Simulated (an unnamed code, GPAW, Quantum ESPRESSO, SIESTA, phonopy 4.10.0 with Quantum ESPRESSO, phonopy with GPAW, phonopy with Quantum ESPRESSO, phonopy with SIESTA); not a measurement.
# TiPbS3 (Pm-3m): modes at Γ in several programs

Is this structure of TiPbS3 (Pm-3m) stable at the zone centre, and do the programs agree?

Method: DFT LDA, plane waves, GBRV ultrasoft pseudopotentials (first level), in Quantum ESPRESSO 7.5.

The structure was built from a prototype and need not be the compound's stable phase.

**1. Starting point**

The structure is cubic, space group Pm-3m (No. 221). The conventional cell has a = 4.792 Å, b = 4.792 Å, c = 4.792 Å, α = 90.00°, β = 90.00°, γ = 90.00°. Pb has 12 S at 3.39 Å nearest. Ti has 6 S at 2.40 Å nearest. S has 2 Ti at 2.40 Å nearest. Farther neighbours and most contacts between anions are not listed.

**2. A probe with smearing**

A cheap run with smearing and empty bands tells whether the crystal has a gap, which sets the smearing width and the k meshes later on.

This step: DFT LDA, scalar-relativistic, plane waves, PAW; PAW set soft_1 (unnamed code).

The input, input.yaml:

```yaml
crystal:
  lattice:
    - [4.7922, 0.0, 0.0]
    - [0.0, 4.7922, 0.0]
    - [0.0, 0.0, 4.7922]
  atoms:
    - { symbol: Pb, position: [0.0, 0.0, 0.0] }
    - { symbol: Ti, position: [0.5, 0.5, 0.5] }
    - { symbol: S, position: [0.5, 0.5, 0.0] }
    - { symbol: S, position: [0.5, 0.0, 0.5] }
    - { symbol: S, position: [0.0, 0.5, 0.5] }
kpoints:
  mp_grid: { grid: [4, 4, 4] }
hamiltonian:
  xc: lda
  pseudopotentials: { kind: paw, paw: { folder: soft_1 }, xc_functional: pbe }
scf:
  occupations: { method: gaussian, width: 0.1 }
output:
  forces: true
  stress: true
  eigenvalues: true
```

Command:

```
$ dft run input.yaml --threads 4 --pin off --max-ram 9216MiB --backend cpu --events-out ev --progress --plain --runs-dir out
```

Numbers of over 12 decimals in the logs are rounded to 6 here.

The log of the run:

```text
Engine: dft, aarch64-unknown-linux-gnu
Pseudopotentials: kind: paw
Pseudopotential: Pb, paw, valence charge 14, recommended cutoff 420 eV (normal), soft_1/Pb.paw
Pseudopotential: Ti, paw, valence charge 12, recommended cutoff 420 eV (normal), soft_1/Ti.paw
Pseudopotential: S, paw, valence charge 6, recommended cutoff 420 eV (normal), soft_1/S.paw
Functional definition: SPW92
  exchange = slater_x
  correlation = pw_c
Crystal: 5 atoms, lattice volume = 110.054 Å³
Basis set: ecut = 420 eV, 2109 PW (Γ)
Bands: 27, of which v1, the nominal top of the filled ones, is band 22 counted from 1 (21 counted from 0)
Symmetry: 48 space group operations
Space group: Pm-3m (ITA 221), of the structure as read, at distance tolerance 4.8e-5 Å
k-points: 10 of 64
Non-local potential: Pb, projectors of the file, l = 0: 2, l = 1: 2, l = 2: 2, l = 3: 1
Non-local potential: Ti, projectors of the file, l = 0: 3, l = 1: 2, l = 2: 3, l = 3: 1
[...]
--- Forces (eV/Å), atoms counted from 1 ---
  atom   1  Pb    -0.00000000    -0.00000000     0.00000000
  atom   2  Ti     0.00000000    -0.00000000    -0.00000000
  atom   3  S      0.00000000    -0.00000000    -0.00000000
  atom   4  S     -0.00000000    -0.00000000     0.00000000
  atom   5  S      0.00000000     0.00000000    -0.00000000
  max |Σ_I F_I| component: 3.25e-29 eV/Å
--- Stress (GPa, compression-positive) ---
       -6.616253      -0.000000       0.000000
       -0.000000      -6.616253       0.000000
        0.000000       0.000000      -6.616253
  P = ⅓ Tr σ = -6.6163 GPa (-66.163 kbar)
--- Band table (eV; the first three rows and the last of 10) ---
  k-point 0: bands = [... 18 lower, 6.6281, 7.1111, 7.1111, 7.1111, 7.8846, 7.8846, 7.8846, 9.2812, ... 6 higher]
  k-point 1: bands = [... 18 lower, 6.3177, 6.3533, 7.0669, 7.0669, 7.9039, 8.8971, 8.8971, 9.2957, ... 6 higher]
  k-point 2: bands = [... 18 lower, 6.1148, 6.6139, 7.2167, 7.2167, 7.9235, 8.5649, 9.3058, 9.4005, ... 6 higher]
  k-point 9: bands = [... 18 lower, 4.3258, 8.0225, 8.0225, 8.0225, 9.2654, 9.2654, 9.2654, 12.3530, ... 6 higher]
[key lines of the parts left out:]
SCF converged after 9 iterations
Free energy (F): -16666.943884 eV
Fermi energy:    7.963771 eV
```

Wall time 1.4 s (4 threads of Arm Neoverse V2, shared host); peak memory 0.38 GiB; 3.3 s of CPU time.

Worked out from the results:

- pressure: -6.616 GPa
- volume per atom: 22.01 Å³
- gap on the k-mesh: 0 eV

No gap opens on this mesh, so smearing is kept; the start stands at -6.6 GPa.

**3. The level's own cell, Quantum ESPRESSO LDA**

A level has its own equilibrium cell, which is sought here; levels that aren't relaxed below take the first one's cell. Plane waves with GBRV ultrasoft potentials: the basis doesn't move with the atoms and converges with the cutoff.

This step: DFT LDA, plane waves, GBRV ultrasoft pseudopotentials (Quantum ESPRESSO 7.5).

The input, relax.py:

```python
import os
import numpy as np
from ase.io import read, write
from ase.calculators.espresso import Espresso, EspressoProfile
from ase.constraints import FixSymmetry
from ase.optimize import BFGS
from ase.filters import FrechetCellFilter

def calculator(label):
    return Espresso(profile=EspressoProfile(command='mpirun -n 4 pw.x -nk 4', pseudo_dir=os.path.abspath('pseudo')), directory=label,
                    pseudopotentials={'Pb': 'Pb.upf', 'Ti': 'Ti.upf', 'S': 'S.upf'}, kpts=(8, 8, 8),
                    input_data=dict(ecutwfc=54.0, ecutrho=324.0, occupations='smearing', smearing='fd', degauss=0.00735, conv_thr=1e-10,
                                    mixing_beta=0.7, electron_maxstep=200, tprnfor=True, tstress=True))

atoms = read('POSCAR')
atoms.set_constraint(FixSymmetry(atoms, symprec=1e-3))
atoms.calc = calculator('relax')
opt = BFGS(FrechetCellFilter(atoms), trajectory='relax.traj')
if not opt.run(fmax=0.002, steps=80):
    raise RuntimeError('relaxation not converged')
print('cell', atoms.cell.cellpar().round(4), 'volume per atom', round(atoms.get_volume() / len(atoms), 4))
```

The input, POSCAR:

```
Pb Ti S 
 1.0000000000000000
     4.7922000000000002    0.0000000000000000    0.0000000000000000
     0.0000000000000000    4.7922000000000002    0.0000000000000000
     0.0000000000000000    0.0000000000000000    4.7922000000000002
 Pb  Ti  S  
   1   1   3
Direct
  0.0000000000000000  0.0000000000000000  0.0000000000000000
  0.5000000000000000  0.5000000000000000  0.5000000000000000
  0.5000000000000000  0.5000000000000000  0.0000000000000000
  0.5000000000000000  0.0000000000000000  0.5000000000000000
  0.0000000000000000  0.5000000000000000  0.5000000000000000
```

Command:

```
$ python relax.py
```

The log of the run:

```text
[clock times left out]
Step          Energy          fmax
BFGS:    0    -4841.290386        0.879066
BFGS:    1    -4841.322045        0.805715
BFGS:    2    -4841.474745        0.092543
BFGS:    3    -4841.476631        0.008119
BFGS:    4    -4841.476643        0.000037
cell [ 4.6623  4.6623  4.6623 90.     90.     90.    ] volume per atom 20.2685
```

Relaxation path:

| step | energy less that of the first step (eV) | volume (Å³) |
| --- | --- | --- |
| 1 | 0.0000 | 110.05 |
| 2 | -0.0317 | 109.23 |
| 3 | -0.1844 | 100.55 |
| 4 | -0.1862 | 101.41 |
| 5 | -0.1863 | 101.34 |

| conventional cell, symmetrised | before | after | change |
| --- | --- | --- | --- |
| a (Å) | 4.792 | 4.662 | -2.7 % |
| b (Å) | 4.792 | 4.662 | -2.7 % |
| c (Å) | 4.792 | 4.662 | -2.7 % |
| volume (Å³/atom) | 22.01 | 20.27 | -7.9 % |

Final coordinates:

```cif
data_structure
_symmetry_space_group_name_H-M 'P 1'
_symmetry_Int_Tables_number 1
_cell_length_a 4.6623
_cell_length_b 4.6623
_cell_length_c 4.6623
_cell_angle_alpha 90.000
_cell_angle_beta 90.000
_cell_angle_gamma 90.000
_cell_volume 101.34
loop_
_atom_site_label
_atom_site_type_symbol
_atom_site_fract_x
_atom_site_fract_y
_atom_site_fract_z
_atom_site_occupancy
Pb1 Pb 0.00000 0.00000 0.00000 1
Ti2 Ti 0.50000 0.50000 0.50000 1
S3 S 0.50000 0.50000 0.00000 1
S4 S 0.50000 0.00000 0.50000 1
S5 S 0.00000 0.50000 0.50000 1
```

Numbers from this step:

```yaml
volume_per_atom: 20.27 Å³
```

The cutoff is raised for this step, since the stress converges more slowly than the forces and a low one would shrink the cell.

**4. Forces on displaced atoms, Quantum ESPRESSO LDA (own cell)**

At the zone centre all cells move alike, so single atoms of the unit cell are moved, by 0.01 Å along the few directions that symmetry leaves unlike.

The input, forces.py:

```python
import os
import numpy as np
from ase.io import read, write
from ase.calculators.espresso import Espresso, EspressoProfile
from glob import glob

def calculator(label):
    return Espresso(profile=EspressoProfile(command='mpirun -n 4 pw.x -nk 4', pseudo_dir=os.path.abspath('pseudo')), directory=label,
                    pseudopotentials={'Pb': 'Pb.upf', 'Ti': 'Ti.upf', 'S': 'S.upf'}, kpts=(8, 8, 8),
                    input_data=dict(ecutwfc=40.0, ecutrho=240.0, occupations='smearing', smearing='fd', degauss=0.00735, conv_thr=1e-10,
                                    mixing_beta=0.7, electron_maxstep=200, tprnfor=True, tstress=False))

forces = []
for name in sorted(glob('POSCAR-*')):
    atoms = read(name, format='vasp')
    atoms.calc = calculator(name.replace('POSCAR', 'disp'))
    forces.append(atoms.get_forces())
    print(name, 'energy', round(atoms.get_potential_energy(), 6), 'eV  largest force', round(float(abs(forces[-1]).max()), 5), 'eV/A', flush=True)
np.save('forces.npy', np.array(forces))
```

The input, POSCAR:

```
Pb Ti S 
 1.0000000000000000
     4.6622694999999981    0.0000000000000000    0.0000000000000000
     0.0000000000000000    4.6622694999999981    0.0000000000000000
     0.0000000000000000    0.0000000000000000    4.6622694999999981
 Pb  Ti  S  
   1   1   3
Direct
  0.0000000000000000  0.0000000000000000  0.0000000000000000
  0.5000000000000000  0.5000000000000000  0.5000000000000000
  0.5000000000000000  0.5000000000000000  0.0000000000000000
  0.5000000000000000  0.0000000000000000  0.5000000000000000
  0.0000000000000000  0.5000000000000000  0.5000000000000000
```

The input, displace.py:

```python
import phonopy
from phonopy.interface.calculator import read_crystal_structure, write_supercells_with_displacements

cell, info = read_crystal_structure('POSCAR', interface_mode='vasp')
ph = phonopy.Phonopy(cell, supercell_matrix=[1, 1, 1], primitive_matrix='P')
ph.generate_displacements(distance=0.01)
write_supercells_with_displacements('vasp', ph.supercell, ph.supercells_with_displacements)
ph.save('phonopy_disp.yaml')
print(len(ph.supercells_with_displacements), 'displaced supercells of', len(ph.supercell), 'atoms')
```

Command:

```
$ python displace.py
$ python forces.py
```

The log of the run:

```text
POSCAR-001 energy -4841.469389 eV  largest force 0.02 eV/A
POSCAR-002 energy -4841.469063 eV  largest force 0.06924 eV/A
POSCAR-003 energy -4841.46892 eV  largest force 0.09161 eV/A
```

The largest force components lie between 0.02 and 0.092 eV/Å. The forces are taken at 40 Ry, well under the cutoff of the relaxation, so they carry a larger basis error.

**5. Force constants by phonopy, Quantum ESPRESSO LDA (own cell)**

Forces over shifts give the constants, symmetry fills in the rest, and the drift of the forces is removed so that the acoustic modes vanish at Γ.

The input, phonons.py:

```python
import numpy as np
import phonopy

ph = phonopy.load('phonopy_disp.yaml', produce_fc=False, is_nac=False)
f = np.load('forces.npy')
ph.forces = f - f.mean(axis=1, keepdims=True)
ph.produce_force_constants()
ph.symmetrize_force_constants()
ph.run_qpoints([[0, 0, 0]])
print('THz', np.round(ph.qpoints.frequencies[0], 3))
ph.set_irreps([0, 0, 0], degeneracy_tolerance=0.05)
ph.show_irreps()
```

Command:

```
$ python phonons.py
```

The log of the run:

```text
THz [-2.991 -2.991 -2.991 -1.931 -1.931 -1.931 -0.     0.     0.     0.699
  0.699  0.699 11.336 11.336 11.336]

-------------------------------
  Irreducible representations
-------------------------------
q-point: [0. 0. 0.]
Point group: m-3m
Point group at q-point: m-3m

Original rotation matrices:

     1         2         3         4         5         6
 --------  --------  --------  --------  --------  --------
  1  0  0  -1  0  0   0 -1  0   0  1  0  -1  0  0   1  0  0
  0  1  0   0 -1  0   1  0  0  -1  0  0   0 -1  0   0  1  0
  0  0  1   0  0 -1   0  0  1   0  0 -1   0  0  1   0  0 -1

     7         8         9        10        11        12
 --------  --------  --------  --------  --------  --------
  0  1  0   0 -1  0   1  0  0  -1  0  0   0 -1  0   0  1  0
 -1  0  0   1  0  0   0 -1  0   0  1  0  -1  0  0   1  0  0
  0  0  1   0  0 -1   0  0 -1   0  0  1   0  0 -1   0  0  1

    13        14        15        16        17        18
 --------  --------  --------  --------  --------  --------
 -1  0  0   1  0  0   0  1  0   0 -1  0   0  0  1   0  0 -1
  0  1  0   0 -1  0   1  0  0  -1  0  0   1  0  0  -1  0  0
  0  0 -1   0  0  1   0  0 -1   0  0  1   0  1  0   0 -1  0

    19        20        21        22        23        24
 --------  --------  --------  --------  --------  --------
  0  0  1   0  0 -1   0  0  1   0  0 -1   0  0  1   0  0 -1
  0 -1  0   0  1  0  -1  0  0   1  0  0   0  1  0   0 -1  0
  1  0  0  -1  0  0   0 -1  0   0  1  0  -1  0  0   1  0  0

    25        26        27        28        29        30
 --------  --------  --------  --------  --------  --------
  0  0 -1   0  0  1   0  0 -1   0  0  1   0  0 -1   0  0  1
  1  0  0  -1  0  0   0 -1  0   0  1  0  -1  0  0   1  0  0
  0 -1  0   0  1  0  -1  0  0   1  0  0   0  1  0   0 -1  0

    31        32        33        34        35        36
 --------  --------  --------  --------  --------  --------
  0  0 -1   0  0  1   0  1  0   0 -1  0   1  0  0  -1  0  0
[...]
37        38        39        40        41        42
 --------  --------  --------  --------  --------  --------
[...]
43        44        45        46        47        48
 --------  --------  --------  --------  --------  --------
[...]
Transformation matrix:

 1.000  0.000  0.000
 0.000  1.000  0.000
 0.000  0.000  1.000

Rotation matrices after transformation matrix:

     E         i        C4        S4       C4^2       sgh
 --------  --------  --------  --------  --------  --------
[...]
C4        S4       C4^2       sgh       C2        sgd
 --------  --------  --------  --------  --------  --------
[...]
C4^2       sgh       C2        sgd       C3        S6
 --------  --------  --------  --------  --------  --------
[...]
C2        sgd       C3        S6        C4        S4
 --------  --------  --------  --------  --------  --------
[...]
C3        S6        C2        sgd       C3        S6
 --------  --------  --------  --------  --------  --------
[...]
C4        S4        C3        S6        C4        S4
 --------  --------  --------  --------  --------  --------
[...]
0  1  0   0 -1  0   0  0  1   0  0 -1   0  0  1   0  0 -1
  1  0  0  -1  0  0   1  0  0  -1  0  0   0 -1  0   0  1  0

    C3        S6        C2        sgd       C3        S6
 --------  --------  --------  --------  --------  --------
  0 -1  0   0  1  0  -1  0  0   1  0  0   0 -1  0   0  1  0
  0  0  1   0  0 -1   0  0  1   0  0 -1   0  0 -1   0  0  1
 -1  0  0   1  0  0   0  1  0   0 -1  0   1  0  0  -1  0  0

    C2        sgd       C3        S6        C4        S4
 --------  --------  --------  --------  --------  --------
 -1  0  0   1  0  0   0  1  0   0 -1  0   1  0  0  -1  0  0
  0  0 -1   0  0  1   0  0 -1   0  0  1   0  0 -1   0  0  1
  0 -1  0   0  1  0  -1  0  0   1  0  0   0  1  0   0 -1  0

Character table:

  1 (  -2.991): T1u
    ( 3,   0.0) ( 3, 180.0) ( 1,   0.0) ( 1, 180.0) ( 1, 180.0) ( 1,   0.0)
    ( 1,   0.0) ( 1, 180.0) ( 1, 180.0) ( 1,   0.0) ( 1, 180.0) ( 1,   0.0)
    ( 1, 180.0) ( 1,   0.0) ( 1, 180.0) ( 1,   0.0) ( 0,   0.0) ( 0,   0.0)
    ( 1, 180.0) ( 1,   0.0) ( 0,   0.0) ( 0,   0.0) ( 1,   0.0) ( 1, 180.0)
    ( 0,   0.0) ( 0,   0.0) ( 1, 180.0) ( 1,   0.0) ( 0,   0.0) ( 0,   0.0)
    ( 1,   0.0) ( 1, 180.0) ( 0,   0.0) ( 0,   0.0) ( 1,   0.0) ( 1, 180.0)
    ( 0,   0.0) ( 0,   0.0) ( 1, 180.0) ( 1,   0.0) ( 0,   0.0) ( 0,   0.0)
    ( 1, 180.0) ( 1,   0.0) ( 0,   0.0) ( 0,   0.0) ( 1,   0.0) ( 1, 180.0)

  4 (  -1.931): T2u
    ( 3,   0.0) ( 3, 180.0) ( 1, 180.0) ( 1,   0.0) ( 1, 180.0) ( 1,   0.0)
    ( 1, 180.0) ( 1,   0.0) ( 1, 180.0) ( 1,   0.0) ( 1,   0.0) ( 1, 180.0)
    ( 1, 180.0) ( 1,   0.0) ( 1,   0.0) ( 1, 180.0) ( 0,   0.0) ( 0,   0.0)
    ( 1,   0.0) ( 1, 180.0) ( 0,   0.0) ( 0,   0.0) ( 1, 180.0) ( 1,   0.0)
    ( 0,   0.0) ( 0,   0.0) ( 1,   0.0) ( 1, 180.0) ( 0,   0.0) ( 0,   0.0)
    ( 1, 180.0) ( 1,   0.0) ( 0,   0.0) ( 0,   0.0) ( 1, 180.0) ( 1,   0.0)
    ( 0,   0.0) ( 0,   0.0) ( 1,   0.0) ( 1, 180.0) ( 0,   0.0) ( 0,   0.0)
    ( 1,   0.0) ( 1, 180.0) ( 0,   0.0) ( 0,   0.0) ( 1, 180.0) ( 1,   0.0)

  7 (  -0.000): T1u
[...]
10 (   0.699): T1u
[...]
13 (  11.336): T1u
    ( 3,   0.0) ( 3, 180.0) ( 1,   0.0) ( 1, 180.0) ( 1, 180.0) ( 1,   0.0)
    ( 1,   0.0) ( 1, 180.0) ( 1, 180.0) ( 1,   0.0) ( 1, 180.0) ( 1,   0.0)
    ( 1, 180.0) ( 1,   0.0) ( 1, 180.0) ( 1,   0.0) ( 0,   0.0) ( 0,   0.0)
    ( 1, 180.0) ( 1,   0.0) ( 0,   0.0) ( 0,   0.0) ( 1,   0.0) ( 1, 180.0)
    ( 0,   0.0) ( 0,   0.0) ( 1, 180.0) ( 1,   0.0) ( 0,   0.0) ( 0,   0.0)
    ( 1,   0.0) ( 1, 180.0) ( 0,   0.0) ( 0,   0.0) ( 1,   0.0) ( 1, 180.0)
    ( 0,   0.0) ( 0,   0.0) ( 1, 180.0) ( 1,   0.0) ( 0,   0.0) ( 0,   0.0)
    ( 1, 180.0) ( 1,   0.0) ( 0,   0.0) ( 0,   0.0) ( 1,   0.0) ( 1, 180.0)
```

Numbers from this step:

| Quantity | Value |
| --- | --- |
| highest optical zone-centre mode (no LO-TO term) | 378.1 cm⁻¹ |
| lowest optical zone-centre mode | -99.77 cm⁻¹ |

No LO-TO term; unit eigenvectors of the mass-weighted matrix. Modes at Γ, with each element's share of the kinetic energy (negative means imaginary):

| mode | frequency (cm⁻¹) | symmetry | Pb % | Ti % | S % |
| --- | --- | --- | --- | --- | --- |
| 1 | -99.8 | T1u | 27 | 0 | 73 |
| 2 | -99.8 | T1u | 27 | 0 | 73 |
| 3 | -99.8 | T1u | 27 | 0 | 73 |
| 4 | -64.4 | T2u | 0 | 0 | 100 |
| 5 | -64.4 | T2u | 0 | 0 | 100 |
| 6 | -64.4 | T2u | 0 | 0 | 100 |
| 7 | 0.0 | T1u | 59 | 14 | 27 |
| 8 | 0.0 | T1u | 59 | 14 | 27 |
| 9 | 0.0 | T1u | 59 | 14 | 27 |
| 10 | 23.3 | T1u | 14 | 71 | 15 |
| 11 | 23.3 | T1u | 14 | 71 | 15 |
| 12 | 23.3 | T1u | 14 | 71 | 15 |
| 13 | 378.1 | T1u | 0 | 15 | 85 |
| 14 | 378.1 | T1u | 0 | 15 | 85 |
| 15 | 378.1 | T1u | 0 | 15 | 85 |

Displacements in mode 2 (-99.8 cm⁻¹), the largest set to 1:
```
Pb1  0.00 -0.35 -0.27
Ti2  0.00 -0.08 -0.06
S3   0.00  1.00  0.31
S4   0.00  0.41  0.75
S5   0.00  1.00  0.75
```

Displacements in mode 15 (378.1 cm⁻¹), the largest set to 1:
```
Pb1  0.00  0.00  0.00
Ti2  0.00  0.04 -0.36
S3   0.00  0.03  1.00
S4   0.00 -0.12 -0.23
S5   0.00  0.03 -0.23
```

The lowest optical mode at Γ is imaginary, 100i cm⁻¹.

**6. Relaxing the cell, SIESTA LDA TZP**

A level has its own equilibrium cell, which is sought here; levels that aren't relaxed below take the first one's cell. Strictly confined atomic orbitals (TZP) keep the basis small; forces then carry an error of the basis and a ripple from the real-space grid.

This step: DFT LDA, numerical atomic orbitals (TZP), PseudoDojo norm-conserving pseudopotentials converted to PSML (SIESTA 5.4.2).

The input, relax.py:

```python
import os
import numpy as np
from ase.io import read, write
from ase.units import Rydberg
from ase.calculators.siesta import Siesta
from ase.calculators.siesta.parameters import Species
from ase.constraints import FixSymmetry
from ase.optimize import BFGS
from ase.filters import FrechetCellFilter

def calculator(label):
    return Siesta(label='siesta', directory=label, command='mpirun -n 4 siesta < PREFIX.fdf > PREFIX.out', xc='PW92', basis_set='TZP',
                  energy_shift=0.002 * Rydberg, mesh_cutoff=800 * Rydberg, spin='non-polarized', pseudo_path=os.path.abspath('pseudo'), symlink_pseudos=True,
                  species=[Species(symbol=e, basis_set='TZP', pseudopotential=e + '.psml') for e in ['Pb', 'Ti', 'S']],
                  fdf_arguments={'kgrid.MonkhorstPack': ['8 0 0 0.0', '0 8 0 0.0', '0 0 8 0.0'], 'SCF.DM.Tolerance': 1e-6, 'MaxSCFIterations': 200, 'SCF.MustConverge': True,
                                 'ElectronicTemperature': '0.1 eV', 'SCF.Mixer.Weight': 0.2, 'SCF.Mixer.History': 8, 'Diag.ParallelOverK': True,
                                 'Grid.CellSampling': ['0.5 0.5 0.0', '0.5 0.0 0.5', '0.0 0.5 0.5']})

atoms = read('POSCAR')
atoms.set_constraint(FixSymmetry(atoms, symprec=1e-3))
atoms.calc = calculator('relax')
opt = BFGS(FrechetCellFilter(atoms), trajectory='relax.traj')
if not opt.run(fmax=0.002, steps=80):
    raise RuntimeError('relaxation not converged')
print('cell', atoms.cell.cellpar().round(4), 'volume per atom', round(atoms.get_volume() / len(atoms), 4))
```

POSCAR is that of step 4.

Command:

```
$ python relax.py
```

The log of the run:

```text
[clock times left out]
Step          Energy          fmax
BFGS:    0    -4432.695230        0.148961
BFGS:    1    -4432.696132        0.133980
BFGS:    2    -4432.699914        0.000519
cell [ 4.682  4.682  4.682 90.    90.    90.   ] volume per atom 20.5275
```

Relaxation path:

| step | energy less that of the first step (eV) | volume (Å³) |
| --- | --- | --- |
| 1 | 0.0000 | 101.34 |
| 2 | -0.0009 | 101.47 |
| 3 | -0.0047 | 102.64 |

| conventional cell, symmetrised | before | after | change |
| --- | --- | --- | --- |
| a (Å) | 4.662 | 4.682 | +0.4 % |
| b (Å) | 4.662 | 4.682 | +0.4 % |
| c (Å) | 4.662 | 4.682 | +0.4 % |
| volume (Å³/atom) | 20.27 | 20.53 | +1.3 % |

Final coordinates:

```xyz
5
Lattice="4.6820 0.0000 0.0000 0.0000 4.6820 0.0000 0.0000 0.0000 4.6820" Properties=species:S:1:pos:R:3 pbc="T T T"
Pb    0.0000    0.0000    0.0000
Ti    2.3410    2.3410    2.3410
S     2.3410    2.3410    0.0000
S     2.3410    0.0000    2.3410
S     0.0000    2.3410    2.3410
```

Worked out from the results:

```
volume per atom : 20.53 Å³
```

Its volume is 1.3 % above that of the first level.

(Part 1 of 2 ends here.)

[Host names and launcher messages were left out of these logs when they were recorded.]

[Logs are printed without paths, hosts, clocks, repeated set-up lines and the standing remarks that a program may print on its own settings, such as how far it seeks lower states.]

[Hosts, paths, dates, database ids (printed as entryN), source tags and the programs' standing remarks are cut or masked in the printed files.]
